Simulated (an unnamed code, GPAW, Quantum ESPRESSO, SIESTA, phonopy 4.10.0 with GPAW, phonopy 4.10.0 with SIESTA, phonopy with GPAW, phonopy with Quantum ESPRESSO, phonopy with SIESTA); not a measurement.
# NaY (Pm-3m): phonons from several programs, part 2 of 2

How far do programs and bases agree on the phonons of NaY (Pm-3m)?

Quantum ESPRESSO 7.5; DFT LDA, plane waves, GBRV ultrasoft pseudopotentials (first level; the others are named where they enter).

So far, highest frequency (cm⁻¹): step 5 (force constants by phonopy, Quantum ESPRESSO LDA (own cell)) 189.

The structure was built from a prototype and need not be the compound's stable phase.

## Step 8: Force constants by phonopy, GPAW LDA (own cell)

Level of this step: DFT LDA, scalar-relativistic, plane waves, GPAW PAW setups (phonopy 4.10.0 with GPAW).

Contents of phonons.py:

```python
import numpy as np
import phonopy

ph = phonopy.load('phonopy_disp.yaml', produce_fc=False, is_nac=False)
f = np.load('forces.npy')
ph.forces = f - f.mean(axis=1, keepdims=True)
ph.produce_force_constants()
ph.symmetrize_force_constants()
ph.run_mesh([2, 2, 2], is_gamma_center=True)
for q, w, x in zip(ph.mesh.qpoints, ph.mesh.weights, ph.mesh.frequencies):
    print('q', np.round(q, 4), 'weight', w, 'THz', np.round(x, 3))
ph.run_mesh([15, 15, 15], is_gamma_center=True)
ph.run_thermal_properties(temperatures=[100, 300], cutoff_frequency=0.05)
for t, F, S, C in zip(*ph.thermal_properties.thermal_properties):
    print(f'T {t:.0f} K  F {F:.3f} kJ/mol  S {S:.3f} J/K/mol  Cv {C:.3f} J/K/mol')
```

Command:

```
$ python phonons.py
```

Log:

```text
q [0. 0. 0.] weight 1 THz [-0.    -0.    -0.     5.649  5.649  5.649]
q [-0.5  0.   0. ] weight 3 THz [2.241 2.478 2.478 4.98  4.98  5.043]
q [-0.5 -0.5  0. ] weight 3 THz [1.027 1.027 2.377 5.07  5.63  5.63 ]
q [-0.5 -0.5 -0.5] weight 1 THz [3.298 3.298 3.298 5.087 5.087 5.087]
T 100 K  F 2.774 kJ/mol  S 36.194 J/K/mol  Cv 37.905 J/K/mol
T 300 K  F -10.047 kJ/mol  S 84.977 J/K/mol  Cv 48.130 J/K/mol
```

Numbers from this step:

```
lowest frequency on the path                                       : -10.49 cm⁻¹
highest optical zone-centre mode (no LO-TO term)                   : 188.4 cm⁻¹
lowest optical zone-centre mode                                    : 188.4 cm⁻¹
lowest mode on the q mesh (acoustic ones at the zone centre apart) : 34.25 cm⁻¹
```

No LO-TO term; unit eigenvectors of the mass-weighted matrix. Modes at Γ, with each element's share of the kinetic energy:

| mode | frequency (cm⁻¹) | symmetry | Na % | Y % |
| --- | --- | --- | --- | --- |
| 1 | 0.0 | T1u | 21 | 79 |
| 2 | 0.0 | T1u | 21 | 79 |
| 3 | 0.0 | T1u | 21 | 79 |
| 4 | 188.4 | T1u | 79 | 21 |
| 5 | 188.4 | T1u | 79 | 21 |
| 6 | 188.4 | T1u | 79 | 21 |

Frequencies (cm⁻¹) at each irreducible wavevector; negative means imaginary. Frequencies by wavevector:

| q (fractions) | star | mode 1 | mode 2 | mode 3 | mode 4 | mode 5 | mode 6 |
| --- | --- | --- | --- | --- | --- | --- | --- |
| 0 0 0 | 1 | 0 | 0 | 0 | 188.4 | 188.4 | 188.4 |
| -0.5 0 0 | 3 | 74.76 | 82.67 | 82.67 | 166.1 | 166.1 | 168.2 |
| -0.5 -0.5 0 | 3 | 34.25 | 34.25 | 79.28 | 169.1 | 187.8 | 187.8 |
| -0.5 -0.5 -0.5 | 1 | 110 | 110 | 110 | 169.7 | 169.7 | 169.7 |

Phonopy, no LO-TO term. The phonon branches at the labelled points (cm⁻¹):

| point | branch 1 | branch 2 | branch 3 | branch 4 | branch 5 | branch 6 |
| --- | --- | --- | --- | --- | --- | --- |
| Γ | 0 | 0 | 0 | 188 | 188 | 188 |
| halfway | 50 | 54 | 54 | 179 | 179 | 180 |
| X | 75 | 83 | 83 | 166 | 166 | 168 |
| halfway | 55 | 60 | 81 | 168 | 178 | 179 |
| M | 34 | 34 | 79 | 169 | 188 | 188 |
| halfway | 7 | 68 | 82 | 168 | 174 | 187 |
| Γ | 0 | 0 | 0 | 188 | 188 | 188 |
| halfway | 60 | 60 | 82 | 171 | 180 | 180 |
| R | 110 | 110 | 110 | 170 | 170 | 170 |
| halfway | 67 | 67 | 90 | 169 | 179 | 180 |
| X | 75 | 83 | 83 | 166 | 166 | 168 |
| jump to R | 110 | 110 | 110 | 170 | 170 | 170 |
| halfway | 77 | 77 | 96 | 169 | 181 | 181 |
| M | 34 | 34 | 79 | 169 | 188 | 188 |

The phonon branches as a text plot (rows in cm⁻¹):

```
    184 |***        ********************                     ****
    176 |   ***    *      ** ***     *  ******  *******    **
    168 |     ****************        ***   *********************
    159 |
    151 |
    143 |
    135 |
    126 |
    118 |
    110 |                                     ***         **
    101 |                                   **  ***        **
     93 |                                  ***   * **        *
     85 |      *****                   ** **      *  *****  * **
     77 |     ***** **********        *  **        *   ***   *  *
     68 |     *  ***          *      *   *          ****
     60 |    *     *      *  *          *            **       *
     52 |   *       **   *    **    *  *
     43 |            *                                         *
     35 |  *          ****     **     *                         *
     27 |                 *     *  * *
     19 | *                **    *  *
     10 |*                       * *
      2 |                         *
     -6 |                    *****
         Γ      X      M          Γ            R        X|R     M
```

The phonon density of states has structure finer than the step of the table below, so its rows give means over 10 cm⁻¹, whole bins alone (the curve runs from -20.1 to 204 cm⁻¹). Peaks (cm⁻¹: height): Na 170.2: 0.179; Y 80.0: 0.108, 182.9: 0.0213.

Phonopy on the run's constants, 15x15x15 mesh, Gaussian sigma 2.0 cm-1. The phonon density of states by wavenumber; means over each step; values in 1/cm⁻¹/cell:

| wavenumber (cm⁻¹) | Na | Y |
| --- | --- | --- |
| -10 | 1.9e-4 | 7.6e-4 |
| 0 | 4.5e-5 | 1.7e-4 |
| 10 | 9.0e-4 | 0.00369 |
| 20 | 0.00127 | 0.00545 |
| 30 | 0.00291 | 0.0132 |
| 40 | 0.00384 | 0.0189 |
| 50 | 0.00463 | 0.0255 |
| 60 | 0.00498 | 0.0339 |
| 70 | 0.00504 | 0.0492 |
| 80 | 0.00330 | 0.0858 |
| 90 | 8.4e-4 | 0.0236 |
| 100 | 2.5e-4 | 0.00932 |
| 110 | 2.0e-5 | 0.00193 |
| 120 | 0 | 1.5e-6 |
| 130 | 0 | 0 |
| 140 | 0 | 0 |
| 150 | 0 | 0 |
| 160 | 0.00443 | 3.4e-5 |
| 170 | 0.129 | 0.00459 |
| 180 | 0.111 | 0.0175 |
| 190 | 0.0282 | 0.00618 |

The thermal lines of the log leave the imaginary modes out and are not taken as results.

The highest mode goes from 189.0 cm⁻¹ in the first level to 188.4 cm⁻¹, in a cell 0.2 % larger. Between the solved points the interpolation dips to 10i cm⁻¹, which a larger supercell would have to confirm.

## Step 9: The two compared: Quantum ESPRESSO LDA GBRV ultrasoft 45 (own cell) and GPAW LDA 650 (own cell)

Modes are matched by rank at each shared wavevector, so modes of unlike symmetry can be paired where their order differs.

Numbers from this step:

```
root-mean-square difference             : 0.33 cm⁻¹
largest difference                      : 0.56 cm⁻¹
root-mean-square difference on the path : 0.3 cm⁻¹
largest difference on the path          : 0.6 cm⁻¹
```

The 12 of 21 modes that differ most. Frequencies side by side:

| q (reciprocal lattice) | mode | Quantum ESPRESSO LDA GBRV ultrasoft 45 (own cell) (cm⁻¹) | GPAW LDA 650 (own cell) (cm⁻¹) |
| --- | --- | --- | --- |
| 0 0 0 | 4 | 189 | 188.4 |
| 0 0 0 | 5 | 189 | 188.4 |
| 0 0 0 | 6 | 189 | 188.4 |
| -0.5 0 0 | 1 | 75.06 | 74.76 |
| -0.5 0 0 | 2 | 82.86 | 82.67 |
| -0.5 0 0 | 3 | 82.86 | 82.67 |
| -0.5 0 0 | 4 | 166.6 | 166.1 |
| -0.5 0 0 | 5 | 166.6 | 166.1 |
| -0.5 0 0 | 6 | 168.8 | 168.2 |
| -0.5 -0.5 0 | 4 | 169.5 | 169.1 |
| -0.5 -0.5 0 | 5 | 188.1 | 187.8 |
| -0.5 -0.5 0 | 6 | 188.1 | 187.8 |

Lines: Quantum ESPRESSO LDA GBRV ultrasoft 45 (own cell). Phonon branches along the path, in cm⁻¹:

| point | branch 1 | branch 2 | branch 3 | branch 4 | branch 5 | branch 6 |
| --- | --- | --- | --- | --- | --- | --- |
| Γ | 0 | 0 | 0 | 189 | 189 | 189 |
| halfway | 50 | 54 | 54 | 180 | 180 | 180 |
| X | 75 | 83 | 83 | 167 | 167 | 169 |
| halfway | 56 | 60 | 81 | 168 | 178 | 180 |
| M | 34 | 34 | 79 | 170 | 188 | 188 |
| halfway | 7 | 68 | 83 | 169 | 174 | 188 |
| Γ | 0 | 0 | 0 | 189 | 189 | 189 |
| halfway | 60 | 60 | 82 | 171 | 180 | 180 |
| R | 110 | 110 | 110 | 170 | 170 | 170 |
| halfway | 67 | 67 | 90 | 169 | 180 | 180 |
| X | 75 | 83 | 83 | 167 | 167 | 169 |
| R | 110 | 110 | 110 | 170 | 170 | 170 |
| halfway | 77 | 77 | 96 | 170 | 181 | 181 |
| M | 34 | 34 | 79 | 170 | 188 | 188 |

The same for GPAW LDA 650 (own cell):

| point | branch 1 | branch 2 | branch 3 | branch 4 | branch 5 | branch 6 |
| --- | --- | --- | --- | --- | --- | --- |
| Γ | 0 | 0 | 0 | 188 | 188 | 188 |
| X | 75 | 83 | 83 | 166 | 166 | 168 |
| M | 34 | 34 | 79 | 169 | 188 | 188 |
| Γ | 0 | 0 | 0 | 188 | 188 | 188 |
| R | 110 | 110 | 110 | 170 | 170 | 170 |
| X | 75 | 83 | 83 | 166 | 166 | 168 |
| R | 110 | 110 | 110 | 170 | 170 | 170 |
| M | 34 | 34 | 79 | 169 | 188 | 188 |

The first set of phonon branches as a text plot (rows in cm⁻¹):

```
    185 |***        ********************                     ****
    177 |   ***    *      ** ***     *  *****   *******    **
    168 |     ****************        ***   *********************
    160 |
    152 |
    143 |
    135 |
    127 |
    118 |
    110 |                                    ****         **
    102 |                                   *** ***        **
     93 |                                  **    * **        *
     85 |      *****                   ** **      *  *****  * **
     77 |     ***** **********        *  **        *   ***   *  *
     68 |     *  ***          *      *   *          ****
     60 |    *     *      *  *          *            **       *
     52 |   *       **   *    **    *  *
     44 |            *                                         *
     35 |  *          ***      **     *                         *
     27 |                **     *  * *
     19 | *                **    *  *
     10 |*                       * *
      2 |                         *
     -6 |                    *****
         Γ      X      M          Γ            R         R      M
```

Differences on the mesh leave out the acoustic modes at Γ and count each listed wavevector once.

The largest difference on the solved modes is 0.56 cm⁻¹, 0.30 % of the first level's highest frequency.

## Step 10: Forces on displaced supercells, SIESTA PBEsol SZ

Strictly confined atomic orbitals (SZ) keep the basis small; forces then carry an error of the basis and a ripple from the real-space grid.

This step: DFT PBEsol, numerical atomic orbitals (SZ), PseudoDojo norm-conserving pseudopotentials converted to PSML (SIESTA 5.4.2).

Contents of forces.py:

```python
import os
import numpy as np
from ase.io import read, write
from ase.units import Rydberg
from ase.calculators.siesta import Siesta
from ase.calculators.siesta.parameters import Species
from glob import glob

def calculator(label):
    return Siesta(label='siesta', directory=label, command='mpirun -n 4 siesta < PREFIX.fdf > PREFIX.out', xc='PBEsol', basis_set='SZ',
                  energy_shift=0.005 * Rydberg, mesh_cutoff=800 * Rydberg, spin='non-polarized', pseudo_path=os.path.abspath('pseudo'), symlink_pseudos=True,
                  species=[Species(symbol=e, basis_set='SZ', pseudopotential=e + '.psml') for e in ['Na', 'Y']],
                  fdf_arguments={'kgrid.MonkhorstPack': ['5 0 0 0.0', '0 5 0 0.0', '0 0 5 0.0'], 'SCF.DM.Tolerance': 1e-6, 'MaxSCFIterations': 200, 'SCF.MustConverge': True,
                                 'ElectronicTemperature': '0.1 eV', 'SCF.Mixer.Weight': 0.2, 'SCF.Mixer.History': 8, 'Diag.ParallelOverK': True,
                                 'Grid.CellSampling': ['0.5 0.5 0.0', '0.5 0.0 0.5', '0.0 0.5 0.5']})

forces = []
for name in sorted(glob('POSCAR-*')):
    atoms = read(name, format='vasp')
    atoms.calc = calculator(name.replace('POSCAR', 'disp'))
    forces.append(atoms.get_forces())
    print(name, 'energy', round(atoms.get_potential_energy(), 6), 'eV  largest force', round(float(abs(forces[-1]).max()), 5), 'eV/A', flush=True)
np.save('forces.npy', np.array(forces))
```

Contents of POSCAR:

```
Na Y 
 1.0000000000000000
     3.8884444000000009    0.0000000000000000    0.0000000000000000
     0.0000000000000000    3.8884444000000009    0.0000000000000000
     0.0000000000000000    0.0000000000000000    3.8884444000000009
 Na  Y  
   1   1
Direct
  0.0000000000000000  0.0000000000000000  0.0000000000000000
  0.5000000000000000  0.5000000000000000  0.5000000000000000
```

Contents of displace.py:

```python
import phonopy
from phonopy.interface.calculator import read_crystal_structure, write_supercells_with_displacements

cell, info = read_crystal_structure('POSCAR', interface_mode='vasp')
ph = phonopy.Phonopy(cell, supercell_matrix=[2, 2, 2], primitive_matrix='P')
ph.generate_displacements(distance=0.02)
write_supercells_with_displacements('vasp', ph.supercell, ph.supercells_with_displacements)
ph.save('phonopy_disp.yaml')
print(len(ph.supercells_with_displacements), 'displaced supercells of', len(ph.supercell), 'atoms')
```

Command:

```
$ python displace.py
$ python forces.py
```

Log:

```text
POSCAR-001 energy -18787.928008 eV  largest force 0.05343 eV/A
POSCAR-002 energy -18787.927979 eV  largest force 0.05563 eV/A
```

Numbers from this step:

| Quantity | Value |
| --- | --- |
| net force left over, by displaced cell | 0, 2.00e-5 eV/Å |

The largest force component is 0.056 eV/Å.

## Step 11: Force constants by phonopy, SIESTA PBEsol SZ

phonons.py is that of step 8.

Command:

```
$ python phonons.py
```

Log:

```text
q [0. 0. 0.] weight 1 THz [-0.     0.     0.     5.881  5.881  5.881]
q [-0.5  0.   0. ] weight 3 THz [2.182 2.724 2.724 5.178 5.178 5.254]
q [-0.5 -0.5  0. ] weight 3 THz [-0.352 -0.352  2.892  5.23   6.263  6.263]
q [-0.5 -0.5 -0.5] weight 1 THz [3.301 3.301 3.301 5.305 5.305 5.305]
T 100 K  F 3.007 kJ/mol  S 34.237 J/K/mol  Cv 35.820 J/K/mol
T 300 K  F -9.195 kJ/mol  S 81.214 J/K/mol  Cv 46.818 J/K/mol
```

Numbers from this step:

* share of modes beyond 3i cm⁻¹ on the dense interpolated mesh: 0.0243
* lowest frequency on the path: -29.74 cm⁻¹
* highest optical zone-centre mode (no LO-TO term): 196.2 cm⁻¹
* lowest optical zone-centre mode: 196.2 cm⁻¹
* lowest mode on the q mesh (acoustic ones at the zone centre apart): -11.75 cm⁻¹

No LO-TO term; unit eigenvectors of the mass-weighted matrix. The modes at Γ (shares of kinetic energy by element, %):

| mode | frequency (cm⁻¹) | symmetry | Na % | Y % |
| --- | --- | --- | --- | --- |
| 1 | 0.0 | T1u | 21 | 79 |
| 2 | 0.0 | T1u | 21 | 79 |
| 3 | 0.0 | T1u | 21 | 79 |
| 4 | 196.2 | T1u | 79 | 21 |
| 5 | 196.2 | T1u | 79 | 21 |
| 6 | 196.2 | T1u | 79 | 21 |

Frequencies (cm⁻¹) at each irreducible wavevector; negative means imaginary. Frequencies by wavevector:

| q (fractions) | star | mode 1 | mode 2 | mode 3 | mode 4 | mode 5 | mode 6 |
| --- | --- | --- | --- | --- | --- | --- | --- |
| 0 0 0 | 1 | 0 | 0 | 0 | 196.2 | 196.2 | 196.2 |
| -0.5 0 0 | 3 | 72.78 | 90.86 | 90.86 | 172.7 | 172.7 | 175.3 |
| -0.5 -0.5 0 | 3 | -11.75 | -11.75 | 96.48 | 174.4 | 208.9 | 208.9 |
| -0.5 -0.5 -0.5 | 1 | 110.1 | 110.1 | 110.1 | 176.9 | 176.9 | 176.9 |

The thermal lines of the log leave the imaginary modes out and are not taken as results.

The top of the spectrum, reached at another wavevector, goes from 189 cm⁻¹ in the first level to 209 cm⁻¹ in the same cell, which was relaxed with LDA and not with PBEsol. An imaginary mode of 12i cm⁻¹ appears.

## Step 12: The two compared: Quantum ESPRESSO LDA GBRV ultrasoft 45 (own cell) and SIESTA PBEsol SZ

Modes are paired by rank here, not by symmetry.

Numbers from this step:

```
root-mean-square difference             : 16.82 cm⁻¹
largest difference                      : 45.84 cm⁻¹
root-mean-square difference on the path : 12.4 cm⁻¹
largest difference on the path          : 49.9 cm⁻¹
```

The 12 of 21 modes that differ most. Frequencies side by side:

| q (reciprocal lattice) | mode | Quantum ESPRESSO LDA GBRV ultrasoft 45 (own cell) (cm⁻¹) | SIESTA PBEsol SZ (cm⁻¹) |
| --- | --- | --- | --- |
| 0 0 0 | 4 | 189 | 196.2 |
| 0 0 0 | 5 | 189 | 196.2 |
| 0 0 0 | 6 | 189 | 196.2 |
| -0.5 0 0 | 2 | 82.86 | 90.86 |
| -0.5 0 0 | 3 | 82.86 | 90.86 |
| -0.5 -0.5 0 | 1 | 34.09 | -11.75 |
| -0.5 -0.5 0 | 2 | 34.09 | -11.75 |
| -0.5 -0.5 0 | 3 | 79.41 | 96.48 |
| -0.5 -0.5 0 | 5 | 188.1 | 208.9 |
| -0.5 -0.5 0 | 6 | 188.1 | 208.9 |
| -0.5 -0.5 -0.5 | 4 | 169.9 | 176.9 |
| -0.5 -0.5 -0.5 | 5 | 169.9 | 176.9 |

Lines: Quantum ESPRESSO LDA GBRV ultrasoft 45 (own cell). Phonon branches along the path, in cm⁻¹:

| point | branch 1 | branch 2 | branch 3 | branch 4 | branch 5 | branch 6 |
| --- | --- | --- | --- | --- | --- | --- |
| Γ | 0 | 0 | 0 | 189 | 189 | 189 |
| halfway | 50 | 54 | 54 | 180 | 180 | 180 |
| X | 75 | 83 | 83 | 167 | 167 | 169 |
| halfway | 56 | 60 | 81 | 168 | 178 | 180 |
| M | 34 | 34 | 79 | 170 | 188 | 188 |
| halfway | 7 | 68 | 83 | 169 | 174 | 188 |
| Γ | 0 | 0 | 0 | 189 | 189 | 189 |
| halfway | 60 | 60 | 82 | 171 | 180 | 180 |
| R | 110 | 110 | 110 | 170 | 170 | 170 |
| halfway | 67 | 67 | 90 | 169 | 180 | 180 |
| X | 75 | 83 | 83 | 167 | 167 | 169 |
| R | 110 | 110 | 110 | 170 | 170 | 170 |
| halfway | 77 | 77 | 96 | 170 | 181 | 181 |
| M | 34 | 34 | 79 | 170 | 188 | 188 |

The same for SIESTA PBEsol SZ:

| point | branch 1 | branch 2 | branch 3 | branch 4 | branch 5 | branch 6 |
| --- | --- | --- | --- | --- | --- | --- |
| Γ | 0 | 0 | 0 | 196 | 196 | 196 |
| X | 73 | 91 | 91 | 173 | 173 | 175 |
| M | -12 | -12 | 96 | 174 | 209 | 209 |
| Γ | 0 | 0 | 0 | 196 | 196 | 196 |
| R | 110 | 110 | 110 | 177 | 177 | 177 |
| X | 73 | 91 | 91 | 173 | 173 | 175 |
| R | 110 | 110 | 110 | 177 | 177 | 177 |
| M | -12 | -12 | 96 | 174 | 209 | 209 |

The first set of phonon branches as a text plot (rows in cm⁻¹):

```
    204 |
    194 |
    184 |****       *********************          ***       ****
    174 |    *** ***  *********      ** ************ **** *******
    164 |      *******                 *            ******
    154 |
    144 |
    134 |
    124 |
    114 |                                      *          *
    105 |                                   *** **        ***
     95 |                                  **    ****        *
     85 |      *******      *         *** **      *  *****  * ***
     75 |     *****   ********           **        *   ***   *
     65 |    **   **      *  **      *  *           ***
     55 |   **      *         **                              *
     45 |   *        *   *          *  *                       *
     35 |  *          ****     **     *                         *
     25 |                 **    *  * *
     15 | *                 *    *  *
      5 |*                         *
     -5 |                    * ****
    -15 |                     *
    -25 |
         Γ      X      M          Γ            R         R      M
```

Differences on the mesh leave out the acoustic modes at Γ and count each listed wavevector once.

The largest difference on the solved modes is 45.8 cm⁻¹, 24 % of the first level's highest frequency, between 34 and 12i cm⁻¹ as paired by rank.

## Step 13: All levels side by side

Results are set side by side.

No LO-TO term in any row. Ladder, by row:

| level | volume (Å³/atom) | highest (cm⁻¹) | mean of the real modes (cm⁻¹) | deepest imaginary point, path included (cm⁻¹; 0: none) | zero-point energy (eV/cell) | supercell |
| --- | --- | --- | --- | --- | --- | --- |
| Quantum ESPRESSO LDA GBRV ultrasoft 45 (own cell) | 29.4 | 189 | 121.5 | -10.3 | – | 2x2x2 |
| GPAW LDA 650 (own cell) | 29.46 | 188.4 | 121.3 | -10.5 | – | 2x2x2 |
| SIESTA PBEsol SZ | 29.4 | 208.9 | 129.1 | -29.7 | – | 2x2x2 |

The highest mode spans 188.4 to 208.9 cm⁻¹ over the rows.

## Step 14: What came out

```
space group after relaxation                                                     : Pm-3m
highest optical zone-centre mode (no LO-TO term) (first level)                   : 189 cm⁻¹
lowest mode on the q mesh (acoustic ones at the zone centre apart) (first level) : 34.1 cm⁻¹
highest frequency, Quantum ESPRESSO LDA GBRV ultrasoft 45 (own cell)             : 189 cm⁻¹
highest frequency, GPAW LDA 650 (own cell)                                       : 188.4 cm⁻¹
highest frequency, SIESTA PBEsol SZ                                              : 208.9 cm⁻¹
```

What this shows: In the first level's cell, SIESTA PBEsol SZ misses Quantum ESPRESSO LDA GBRV ultrasoft 45 by 8.9 % of its highest frequency (root mean square). Each in its own relaxed cell, GPAW LDA 650 misses Quantum ESPRESSO LDA GBRV ultrasoft 45 by 0.17 % of its highest frequency (root mean square). With Quantum ESPRESSO LDA, NaY is stable on the wavevectors solved, and its spectrum reaches 189 cm⁻¹. GPAW LDA 650 (own cell) and SIESTA PBEsol SZ stand 9.0 % apart by the same measure. Imaginary modes count as negative numbers here; near zero a small change of the force constants moves a frequency far, so these shares overstate differences in soft modes and another measure could rank the levels otherwise. The levels ran on unlike k meshes (4×4×4 and 5×5×5), which enters the differences in a metal. Where modes are paired by rank, a crossing of modes can hide larger changes than these shares show. These are harmonic frequencies at zero temperature: anharmonic shifts and linewidths and thermal expansion are left out. In a metal the frequencies hang on the k mesh and the smearing, most of all near Kohn anomalies. The unnamed code's run uses PAW files made for PBE under another functional. The q mesh stands for a supercell only 7.8 Å across, so branches between the solved wavevectors are rough. The structure is a hypothetical one, built on a prototype. The electrons are smeared by 0.1 eV in the forces, which acts like an electron temperature; in a metal or semimetal, modes can move by several per cent with it and with the k mesh.

[Host names and launcher messages were left out of these logs when they were recorded.]

[Logs are printed without paths, hosts, clocks, repeated set-up lines and the standing remarks that a program may print on its own settings, such as how far it seeks lower states.]

[Hosts, paths, dates, database ids (printed as entryN), source tags and the programs' standing remarks are cut or masked in the printed files.]
